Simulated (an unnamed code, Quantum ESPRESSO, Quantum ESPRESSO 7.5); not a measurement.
**The work function of Ir(111), 5 layers, one monolayer of Cl on top sites, level by level**

Wanted: work functions and the surface dipole of Ir(111), 5 layers, one monolayer of Cl on top sites at several levels, with their cost.

Calculated with Quantum ESPRESSO 7.5; plane-wave DFT, PBE, GBRV ultrasoft pseudopotentials (geometry and cross-check by the unnamed code with PAW datasets; geometry under PBE).

## (1) The structure

The cell holds 6 atoms: 5 Ir and 1 Cl. Cell: a = 2.715 Å, b = 2.715 Å, c = 27.868 Å, α = 90.0°, β = 90.0°, γ = 60.0°. It derives from Ir. Vacuum lies along c.

This run has no spin polarisation, although Ir can carry a moment. A spin-polarised state was not tried and may lie lower.

## (2) Geometry from the unnamed code

A relaxation in the unnamed code fixes the structure of this slab for the runs on it.

Input file input.yaml:

```yaml
crystal:
  lattice:
    - [2.7152900398, 0.0, 0.0]
    - [1.3576450199, 2.3515101531, 0.0]
    - [0.0, 0.0, 27.8681001348]
  atoms:
    - { symbol: Ir, position: [0.6666666667, 0.6666666667, 0.2978315694] }
    - { symbol: Ir, position: [0.0, 0.0, 0.3773857917] }
    - { symbol: Ir, position: [0.3333333333, 0.3333333333, 0.4569400141] }
    - { symbol: Ir, position: [0.6666666667, 0.6666666667, 0.5364942364] }
    - { symbol: Ir, position: [0.0, 0.0, 0.6160484587] }
    - { symbol: Cl, position: [0.0, 0.0, 0.7032449302] }
kpoints:
  mp_grid: { grid: [12, 12, 1] }
hamiltonian:
  xc: pbe
scf:
  occupations: { method: fermi_dirac, width: 0.1 }
  convergence: { dr2_threshold: 1.0e-08 }
efield:
  axis: 3
  dipole_correction: true
  ramp_position: 0.97
  ramp_width: 0.04
relax:
  f_tol: 0.01
  constraints: [{ sites: [0, 1, 2] }]
output:
  write_potential: true
  write_density: true
  volumetric_format: npy
```

Command:

```sh
> dft run input.yaml --threads 4 --pin off --max-ram 8192MiB --backend cpu --events-out ev --progress --plain --runs-dir out
```

Numbers of over 12 decimals in the logs are rounded to 6 here.

Log:

```text
Engine: dft, aarch64-unknown-linux-gnu
Pseudopotentials: kind: paw
Pseudopotential: Ir, paw, valence charge 17, recommended cutoff 420 eV (normal), Ir.paw
Pseudopotential: Cl, paw, valence charge 7, recommended cutoff 420 eV (normal), Cl.paw
Functional definition: PBE
  parameter kappa = 0.804
  parameter beta = 0.066725
  exchange = pbe_x(kappa = kappa, mu = beta*pi^2/3)
  correlation = pbe_c(beta = beta)
Crystal: 6 atoms, lattice volume = 177.939 Å³
Basis set: ecut = 420 eV, 3519 PW (Γ), exchange–correlation on 40×40×384 points (8 copies of the dense FFT grid, shifted against one another)
Bands: 56, of which v1, the nominal top of the filled ones, is band 46 counted from 1 (45 counted from 0)
Symmetry: 6 space group operations
Space group: P3m1 (ITA 156), of the structure as read, at distance tolerance 5.6e-5 Å
k-points: 19 of 144 (time reversal used)
Non-local potential: Ir, projectors of the file, l = 0: 3, l = 1: 2, l = 2: 2, l = 3: 1
Non-local potential: Cl, projectors of the file, l = 0: 2, l = 1: 2, l = 2: 2
PAW form: soft (Blöchl's): semilocal exchange-correlation on the pseudo side does not see the compensation charge
PAW one-centre angular grid: Ir, 590 points (default); XC on 64 Gauss nodes
PAW one-centre angular grid: Cl, 110 points (default); XC on 64 Gauss nodes
Initial density: superposition of atomic densities (neutral atoms: chi_scale 0, normalization atom), corrected by the library's trained network
Initial wavefunctions: pseudopotential atomic-orbital guess
Functional: x = pbe(κ = 0.804, μ = 0.219515), c = pbe(β = 0.066725)
SCF iter   1: F=—  HF=-60754.618019 eV  |F-HF|=—  |Δ(HF+E_count)|=         —  Δρ=1.10e-2  dr2=3.90e0  ethr=1.77e-3  p=0.021 e·Å  D=2.12e-2 V/Å  ΔV_dip=-0.59 eV  dr2_dipole=7.28e-1  V_vac-E_F(+/−)=4.65/5.25 eV  ⟨swp⟩=8.6  Hψ=4871  notcnv=0  defer=7
efield: sawtooth ramp at fractional position 0.9700 (set: `efield.ramp_position`, or a place that a band, a saddle search or an elastic batch's reference lends), width 0.0400; the density the first Hamiltonian is built on has a dipole p = 0.021 e·Å; the dipole correction subtracts the counter field D = 2.12e-2 V/Å, which shifts the + side's vacuum level by -0.59 eV against the − side's; the planar-averaged density in the ramp window peaks in size at 2.3e-5 e/Å³
preconditioner: auto → LDOS  [metal: Δε(μ)=0.032 eV  Ē_g=7.327 eV  σ=0.100 eV  W_gap=0.08  n_scr=20 (ndim 8)  ℏωp=20.1 eV  f_vac=0.479  D(μ)=5.32/eV (n_scr^D=20)  β→1.0]
SCF iter   2: F=—  HF=-60754.552223 eV  |F-HF|=—  |Δ(HF+E_count)|=   6.58e-2  Δρ=2.68e-3  dr2=8.28e-2  ethr=1.77e-3  p=0.011 e·Å  D=1.12e-2 V/Å  ΔV_dip=-0.31 eV  dr2_dipole=2.86e-3  V_vac-E_F(+/−)=5.15/5.46 eV  ⟨swp⟩=1.6  Hψ=1258  notcnv=0  defer=10
SCF iter   3: F=—  HF=-60754.550266 eV  |F-HF|=—  |Δ(HF+E_count)|=   1.96e-3  Δρ=1.35e-3  dr2=1.30e-2  ethr=9.00e-5  p=0.015 e·Å  D=1.52e-2 V/Å  ΔV_dip=-0.42 eV  dr2_dipole=8.08e-5  V_vac-E_F(+/−)=5.09/5.52 eV  ⟨swp⟩=2.2  Hψ=1493  notcnv=0  defer=15
SCF iter   4: F=—  HF=-60754.549213 eV  |F-HF|=—  |Δ(HF+E_count)|=   1.05e-3  Δρ=2.00e-4  dr2=4.78e-4  ethr=1.41e-5  p=0.014 e·Å  D=1.41e-2 V/Å  ΔV_dip=-0.39 eV  dr2_dipole=2.18e-5  V_vac-E_F(+/−)=5.10/5.49 eV  ⟨swp⟩=1.9  Hψ=1307  notcnv=0  defer=15
SCF iter   5: F=—  HF=-60754.549247 eV  |F-HF|=—  |Δ(HF+E_count)|=   3.41e-5  Δρ=6.71e-5  dr2=2.01e-5  ethr=5.19e-7  p=0.014 e·Å  D=1.41e-2 V/Å  ΔV_dip=-0.39 eV  dr2_dipole=3.60e-7  V_vac-E_F(+/−)=5.11/5.50 eV  ⟨swp⟩=2.2  Hψ=1607  notcnv=0  defer=15
SCF iter   6: F=—  HF=-60754.549255 eV  |F-HF|=—  |Δ(HF+E_count)|=   8.03e-6  Δρ=2.97e-5  dr2=3.77e-6  ethr=2.19e-8  p=0.014 e·Å  D=1.42e-2 V/Å  ΔV_dip=-0.40 eV  dr2_dipole=2.04e-8  V_vac-E_F(+/−)=5.10/5.50 eV  ⟨swp⟩=2.9  Hψ=2181  notcnv=0  defer=15
SCF iter   7: F=—  HF=-60754.549578 eV  |F-HF|=—  |Δ(HF+E_count)|=   3.24e-4  Δρ=9.30e-6  dr2=2.74e-7  ethr=4.10e-9  p=0.014 e·Å  D=1.43e-2 V/Å  ΔV_dip=-0.40 eV  dr2_dipole=2.20e-8  V_vac-E_F(+/−)=5.10/5.50 eV  ⟨swp⟩=2.2  Hψ=1610  notcnv=0  defer=15
SCF iter   8: F=—  HF=-60754.549579 eV  |F-HF|=—  |Δ(HF+E_count)|=   2.11e-7  Δρ=3.55e-6  dr2=3.81e-8  ethr=2.98e-10  p=0.014 e·Å  D=1.43e-2 V/Å  ΔV_dip=-0.40 eV  dr2_dipole=1.73e-9  V_vac-E_F(+/−)=5.10/5.50 eV  ⟨swp⟩=3.2  Hψ=2133  notcnv=0  defer=15
SCF iter   9: F=-60754.549579 eV  HF=-60754.549579 eV  |F-HF|=8.33e-9  |Δ(HF+E_count)|=   2.91e-8  Δρ=1.14e-6  dr2=3.30e-9  ethr=1.09e-11  p=0.014 e·Å  D=1.43e-2 V/Å  ΔV_dip=-0.40 eV  dr2_dipole=1.41e-11  V_vac-E_F(+/−)=5.10/5.50 eV  ⟨swp⟩=10.7  Hψ=7884  notcnv=0
SCF 1 converged in 9 iterations: F = -60754.549579 eV  dr2 = 3.30e-9
  greatest PAW one-centre occupation: 1.000 electrons in one spin orbital (limit 2), on the Ir atom at site 3 (counted from 0), in its partial waves of l = 0
relax step   1: F+E_penalty+E_count = -60754.54957865 eV  Δ(F+E_penalty+E_count) = +0.000e0 eV  max|allowed force component| = 1.043e0 eV/Å  Δτ_max = 0.0000 Å  (9 SCF iters, accepted)
Initial density: handed on by an earlier stage of this run
Initial wavefunctions: those handed on with the density
iter 1 solved again at ethr=3.53e-4 eV; its pass at ethr=3.10e-3 eV (dr2=3.25e-1 eV) is discarded
SCF iter   1: F=—  HF=-60754.656005 eV  |F-HF|=—  |Δ(HF+E_count)|=         —  Δρ=5.79e-3  dr2=3.02e-1  ethr=3.53e-4  p=0.014 e·Å  D=1.43e-2 V/Å  ΔV_dip=-0.40 eV  dr2_dipole=1.79e-1  V_vac-E_F(+/−)=5.08/5.48 eV  ⟨swp⟩=1.6  Hψ=3671  notcnv=0  defer=14
efield: sawtooth ramp at fractional position 0.9700 (set: `efield.ramp_position`, or a place that a band, a saddle search or an elastic batch's reference lends), width 0.0400; the density the first Hamiltonian is built on has a dipole p = 0.014 e·Å; the dipole correction subtracts the counter field D = 1.43e-2 V/Å, which shifts the + side's vacuum level by -0.40 eV against the − side's; the planar-averaged density in the ramp window peaks in size at 3.2e-6 e/Å³
preconditioner: auto → LDOS  [metal: Δε(μ)=0.048 eV  Ē_g=7.380 eV  σ=0.100 eV  W_gap=0.12  n_scr=20 (ndim 8)  ℏωp=20.1 eV  f_vac=0.483  D(μ)=4.91/eV (n_scr^D=18)  β→1.0]
SCF iter   2: F=—  HF=-60754.655531 eV  |F-HF|=—  |Δ(HF+E_count)|=   4.73e-4  Δρ=2.80e-3  dr2=4.43e-2  ethr=3.28e-4  p=0.031 e·Å  D=3.15e-2 V/Å  ΔV_dip=-0.88 eV  dr2_dipole=6.82e-3  V_vac-E_F(+/−)=4.61/5.48 eV  ⟨swp⟩=2.6  Hψ=1780  notcnv=0  defer=14
SCF iter   3: F=—  HF=-60754.646876 eV  |F-HF|=—  |Δ(HF+E_count)|=   8.66e-3  Δρ=8.92e-4  dr2=3.63e-3  ethr=4.81e-5  p=0.021 e·Å  D=2.12e-2 V/Å  ΔV_dip=-0.59 eV  dr2_dipole=5.04e-5  V_vac-E_F(+/−)=4.89/5.48 eV  ⟨swp⟩=2.4  Hψ=1717  notcnv=0  defer=14
[...]
SCF iter   2: F=—  HF=-60754.663549 eV  |F-HF|=—  |Δ(HF+E_count)|=   1.11e-5  Δρ=1.88e-3  dr2=1.96e-2  ethr=1.24e-4  p=0.030 e·Å  D=3.04e-2 V/Å  ΔV_dip=-0.85 eV  dr2_dipole=1.87e-3  V_vac-E_F(+/−)=4.65/5.49 eV  ⟨swp⟩=2.0  Hψ=1768  notcnv=0  defer=14
SCF iter   3: F=—  HF=-60754.659336 eV  |F-HF|=—  |Δ(HF+E_count)|=   4.21e-3  Δρ=6.39e-4  dr2=2.29e-3  ethr=2.13e-5  p=0.025 e·Å  D=2.53e-2 V/Å  ΔV_dip=-0.70 eV  dr2_dipole=2.56e-7  V_vac-E_F(+/−)=4.78/5.49 eV  ⟨swp⟩=2.7  Hψ=1747  notcnv=0  defer=14
SCF iter   4: F=—  HF=-60754.658765 eV  |F-HF|=—  |Δ(HF+E_count)|=   5.71e-4  Δρ=1.21e-4  dr2=2.75e-5  ethr=2.49e-6  p=0.025 e·Å  D=2.58e-2 V/Å  ΔV_dip=-0.72 eV  dr2_dipole=1.56e-7  V_vac-E_F(+/−)=4.77/5.49 eV  ⟨swp⟩=2.8  Hψ=1865  notcnv=0  defer=14
SCF iter   5: F=—  HF=-60754.658780 eV  |F-HF|=—  |Δ(HF+E_count)|=   1.52e-5  Δρ=5.77e-5  dr2=2.90e-6  ethr=2.99e-8  p=0.026 e·Å  D=2.60e-2 V/Å  ΔV_dip=-0.72 eV  dr2_dipole=8.54e-10  V_vac-E_F(+/−)=4.76/5.49 eV  ⟨swp⟩=2.7  Hψ=2000  notcnv=0  defer=14
SCF iter   6: F=—  HF=-60754.659095 eV  |F-HF|=—  |Δ(HF+E_count)|=   3.15e-4  Δρ=1.97e-5  dr2=5.04e-7  ethr=3.15e-9  p=0.026 e·Å  D=2.60e-2 V/Å  ΔV_dip=-0.72 eV  dr2_dipole=2.15e-10  V_vac-E_F(+/−)=4.76/5.49 eV  ⟨swp⟩=2.7  Hψ=1853  notcnv=0  defer=14
SCF iter   7: F=—  HF=-60754.659095 eV  |F-HF|=—  |Δ(HF+E_count)|=   3.88e-7  Δρ=5.10e-6  dr2=2.63e-8  ethr=5.47e-10  p=0.026 e·Å  D=2.60e-2 V/Å  ΔV_dip=-0.72 eV  dr2_dipole=8.69e-12  V_vac-E_F(+/−)=4.76/5.49 eV  ⟨swp⟩=2.3  Hψ=1646  notcnv=0  defer=14
SCF iter   8: F=-60754.659095 eV  HF=-60754.659095 eV  |F-HF|=7.89e-9  |Δ(HF+E_count)|=   5.72e-8  Δρ=1.20e-6  dr2=3.75e-9  ethr=1.09e-11  p=0.026 e·Å  D=2.60e-2 V/Å  ΔV_dip=-0.72 eV  dr2_dipole=1.48e-11  V_vac-E_F(+/−)=4.76/5.49 eV  ⟨swp⟩=10.6  Hψ=7865  notcnv=0
SCF 3 converged in 8 iterations: F = -60754.659095 eV  dr2 = 3.75e-9
relax step   3: F+E_penalty+E_count = -60754.65909518 eV  Δ(F+E_penalty+E_count) = -1.277e-2 eV  max|allowed force component| = 1.999e-1 eV/Å  Δτ_max = 0.0773 Å  (8 SCF iters, accepted)
[...]
relax step   4: F+E_penalty+E_count = -60754.66144078 eV  Δ(F+E_penalty+E_count) = -2.346e-3 eV  max|allowed force component| = 1.057e-2 eV/Å  Δτ_max = 0.0342 Å  (7 SCF iters, accepted)
SCF iter   1: F=—  HF=-60754.661130 eV  |F-HF|=—  |Δ(HF+E_count)|=         —  Δρ=1.71e-4  dr2=9.61e-5  ethr=1.85e-6  p=0.025 e·Å  D=2.49e-2 V/Å  ΔV_dip=-0.69 eV  dr2_dipole=4.53e-5  V_vac-E_F(+/−)=4.79/5.49 eV  ⟨swp⟩=2.1  Hψ=1840  notcnv=0  defer=14
efield: sawtooth ramp at fractional position 0.9700 (set: `efield.ramp_position`, or a place that a band, a saddle search or an elastic batch's reference lends), width 0.0400; the density the first Hamiltonian is built on has a dipole p = 0.025 e·Å; the dipole correction subtracts the counter field D = 2.49e-2 V/Å, which shifts the + side's vacuum level by -0.69 eV against the − side's; the planar-averaged density in the ramp window peaks in size at 1.5e-6 e/Å³
preconditioner: auto → LDOS  [metal: Δε(μ)=0.023 eV  Ē_g=7.403 eV  σ=0.100 eV  W_gap=0.06  n_scr=20 (ndim 8)  ℏωp=20.1 eV  f_vac=0.484  D(μ)=4.86/eV (n_scr^D=18)  β→1.0]
SCF iter   2: F=—  HF=-60754.661149 eV  |F-HF|=—  |Δ(HF+E_count)|=   1.93e-5  Δρ=3.62e-5  dr2=6.16e-6  ethr=1.04e-7  p=0.025 e·Å  D=2.50e-2 V/Å  ΔV_dip=-0.70 eV  dr2_dipole=1.62e-6  V_vac-E_F(+/−)=4.79/5.49 eV  ⟨swp⟩=2.0  Hψ=1689  notcnv=0  defer=14
SCF iter   3: F=—  HF=-60754.661457 eV  |F-HF|=—  |Δ(HF+E_count)|=   3.08e-4  Δρ=2.44e-5  dr2=3.25e-6  ethr=6.70e-9  p=0.024 e·Å  D=2.49e-2 V/Å  ΔV_dip=-0.69 eV  dr2_dipole=2.38e-9  V_vac-E_F(+/−)=4.79/5.49 eV  ⟨swp⟩=2.7  Hψ=2009  notcnv=0  defer=14
SCF iter   4: F=—  HF=-60754.661456 eV  |F-HF|=—  |Δ(HF+E_count)|=   6.49e-7  Δρ=4.45e-6  dr2=4.74e-8  ethr=3.53e-9  p=0.025 e·Å  D=2.49e-2 V/Å  ΔV_dip=-0.69 eV  dr2_dipole=9.06e-13  V_vac-E_F(+/−)=4.79/5.49 eV  ⟨swp⟩=2.1  Hψ=1540  notcnv=0  defer=14
SCF iter   5: F=-60754.661456 eV  HF=-60754.661456 eV  |F-HF|=2.49e-9  |Δ(HF+E_count)|=   6.68e-9  Δρ=1.90e-6  dr2=9.49e-9  ethr=1.09e-11  p=0.025 e·Å  D=2.49e-2 V/Å  ΔV_dip=-0.70 eV  dr2_dipole=3.60e-10  V_vac-E_F(+/−)=4.79/5.49 eV  ⟨swp⟩=11.6  Hψ=8426  notcnv=0
SCF 5 converged in 5 iterations: F = -60754.661456 eV  dr2 = 9.49e-9
relax step   5: F+E_penalty+E_count = -60754.66145641 eV  Δ(F+E_penalty+E_count) = -1.562e-5 eV  max|allowed force component| = 4.986e-4 eV/Å  Δτ_max = 0.0024 Å  (5 SCF iters, accepted)
NSCF: frozen V_eff on 19 k-points
the band table was solved once a step of the walk had ended and its energy, with any forces and stress, was formed, with the checks that follow a solve (5357 applications of the Hamiltonian). They found nothing against the state; the energy, forces and stress were not computed again (output.eigenvalues in the input reference)
WARN: The output density's exchange-correlation potential varies sharply where the density is thin. Do not read a vacuum level from v_tot or v_xc, or from such a field of the output density. On a cell that repeats whose density bears no net charge and no dipole along the vacuum's axis use v_es (v_loc + v_h of the components); under efield.dipole_correction with no amplitude use v_es + v_field, which holds any externa [...]
SCF converged after 5 iterations
Free energy (F): -60754.661456 eV
Harris-Foulkes:  -60754.661456 eV  (|F-HF|=2.49e-9)
Internal energy: -60754.494750 eV  (E = F + TS)
E sigma→0 (E₀):  -60754.578103 eV
Entropy (-TS):   -0.166706 eV (-27.784 meV/atom)
Fermi energy:    8.334957 eV
Dipole field:    D = 0.024915 V/Å  (p = 0.024501 e·Å, saw-weighted, corrected)
Work function:   Φ+ = 4.7907 eV   Φ− = 5.4851 eV
Levels:          The Fermi level and band energies are counted from a zero that moves with the ramp; work functions are not
--- Per-component energies (eV) ---
  E_band       = -1874.505048
  E_kinetic    = 3275.562158
  E_local      = -181199.798651  (includes V_loc(G=0)·N_el)
  E_nonlocal   = 392.430638
  E_hartree    = 89216.668152
  E_xc         = -1445.991555
  E_vxc        = -1621.235369  (∫ρ·V_xc dr)
  E_paw        = -46775.890619  (= ΣΔE_a)
  E_vpaw       = -1155.704903  (= ΣTr[D̂ρ^β])
  E_aug_tail   = 0.000363  (compensation charges beyond the density's cutoff)
  E_efield     = 0.000305  (sawtooth field / dipole correction)
  E_vefield    = 0.904152  (∫n·V_field dr)
  E_ewald      = 75782.524458
  E_smearing   = -0.166706  (= −TS)
  E_closure    = -0.000000  (closes the sum)
  Σ components = -60754.661456   (vs F -60754.661456, Δ=0.00e0)
--- Forces (eV/Å), atoms counted from 1 ---
  atom   1  Ir     0.00000000    -0.00000000     0.12625484
  atom   2  Ir    -0.00000000    -0.00000000    -0.16446640
  atom   3  Ir     0.00000000     0.00000000     0.03879845
  atom   4  Ir    -0.00000000    -0.00000000     0.00004504
  atom   5  Ir    -0.00000000     0.00000000    -0.00049861
  atom   6  Cl     0.00000000    -0.00000000    -0.00010965
  max |Σ_I F_I| component: 2.37e-5 eV/Å
--- Band table (eV; the first three rows and the last of 19) ---
  k-point 0: bands = [... 42 lower, 6.9813, 7.1746, 7.1746, 7.5688, 7.5688, 8.1621, 8.2963, 8.2963, ... 6 higher]
  k-point 1: bands = [... 42 lower, 6.7673, 7.0365, 7.1468, 7.3126, 7.6096, 7.7759, 8.2920, 8.6277, ... 6 higher]
  k-point 2: bands = [... 42 lower, 6.3956, 6.5938, 6.9337, 7.0797, 7.5565, 7.6322, 8.2528, 8.4701, ... 6 higher]
  k-point 18: bands = [... 42 lower, 6.8188, 7.0764, 8.3164, 8.7531, 8.7574, 8.7898, 9.4799, 13.7069, ... 6 higher]
--- Relaxed structure (5 steps of the walk, 5 accepted, 0 SCFs on fresh bases) ---
  F+E_penalty+E_count = -60754.66145641 eV   max|allowed force component| = 4.986e-4 eV/Å
  atoms:
    - { symbol: Ir, position: [0.666667, 0.666667, 0.2978315694] }
    - { symbol: Ir, position: [0.0, 0.0, 0.377386] }
    - { symbol: Ir, position: [0.333333, 0.333333, 0.4569400141] }
    - { symbol: Ir, position: [0.666667, 0.666667, 0.538091] }
    - { symbol: Ir, position: [1.641469494033338e-18, 0, 0.617296] }
    - { symbol: Cl, position: [-6.063100465042102e-18, 0, 0.698637] }
```

Run time: 16 s. Hardware: 4 threads of Arm Neoverse V2, shared host; peak memory 0.56 GiB; 61 s of CPU time.

The steps of the relaxation:

```csv
step,energy less that of the first step (eV),largest force component (eV/Å)
1,0.0000,1.0428
2,-0.0967,0.5464
3,-0.1095,0.1999
4,-0.1119,0.0106
5,-0.1119,0.0005
```

Forces are held to the 6 operations that the run works with; a distortion that breaks them can't arise in this run.

The atoms that moved most (Å):

```csv
atom,dx,dy,dz,length
Cl6,0.000,0.000,-0.128,0.128
Ir4,0.000,0.000,0.045,0.045
Ir5,0.000,0.000,0.035,0.035
```

The relaxed structure:

```cif
data_structure
_symmetry_space_group_name_H-M 'P 1'
_symmetry_Int_Tables_number 1
_cell_length_a 2.7153
_cell_length_b 2.7153
_cell_length_c 27.8681
_cell_angle_alpha 90.000
_cell_angle_beta 90.000
_cell_angle_gamma 60.000
_cell_volume 177.94
loop_
_atom_site_label
_atom_site_type_symbol
_atom_site_fract_x
_atom_site_fract_y
_atom_site_fract_z
_atom_site_occupancy
Ir1 Ir 0.66667 0.66667 0.29783 1
Ir2 Ir 0.00000 0.00000 0.37739 1
Ir3 Ir 0.33333 0.33333 0.45694 1
Ir4 Ir 0.66667 0.66667 0.53809 1
Ir5 Ir 0.00000 0.00000 0.61730 1
Cl6 Cl 0.00000 0.00000 0.69864 1
```

The relaxation lowers the energy by 19 meV an atom. Held were the atoms numbered 1, 2 and 3; the forces quoted are those on the free ones.

Numbers from this step:

* free energy: -60754.6615 eV
* energy at zero smearing: -60754.5781 eV
* smearing term TS: 0.1667 eV
* Fermi energy: 8.335 eV
* symmetry operations: 6
* work function of the upper face: 4.791 eV
* work function of the lower face: 5.485 eV
* dipole along the normal: 0.02450 e·Å

(Continued in part 2 of 6.)

[Logs are printed without paths, hosts, clocks, repeated set-up lines and the standing remarks that a program may print on its own settings, such as how far it seeks lower states.]

[Hosts, paths, dates, database ids (printed as entryN), source tags and the programs' standing remarks are cut or masked in the printed files.]

[Maps of the electrostatic potential energy from the unnamed code leave out the sawtooth potential of an applied field or a dipole correction, so their vacuum need not be flat; planar profiles and work functions include it.]
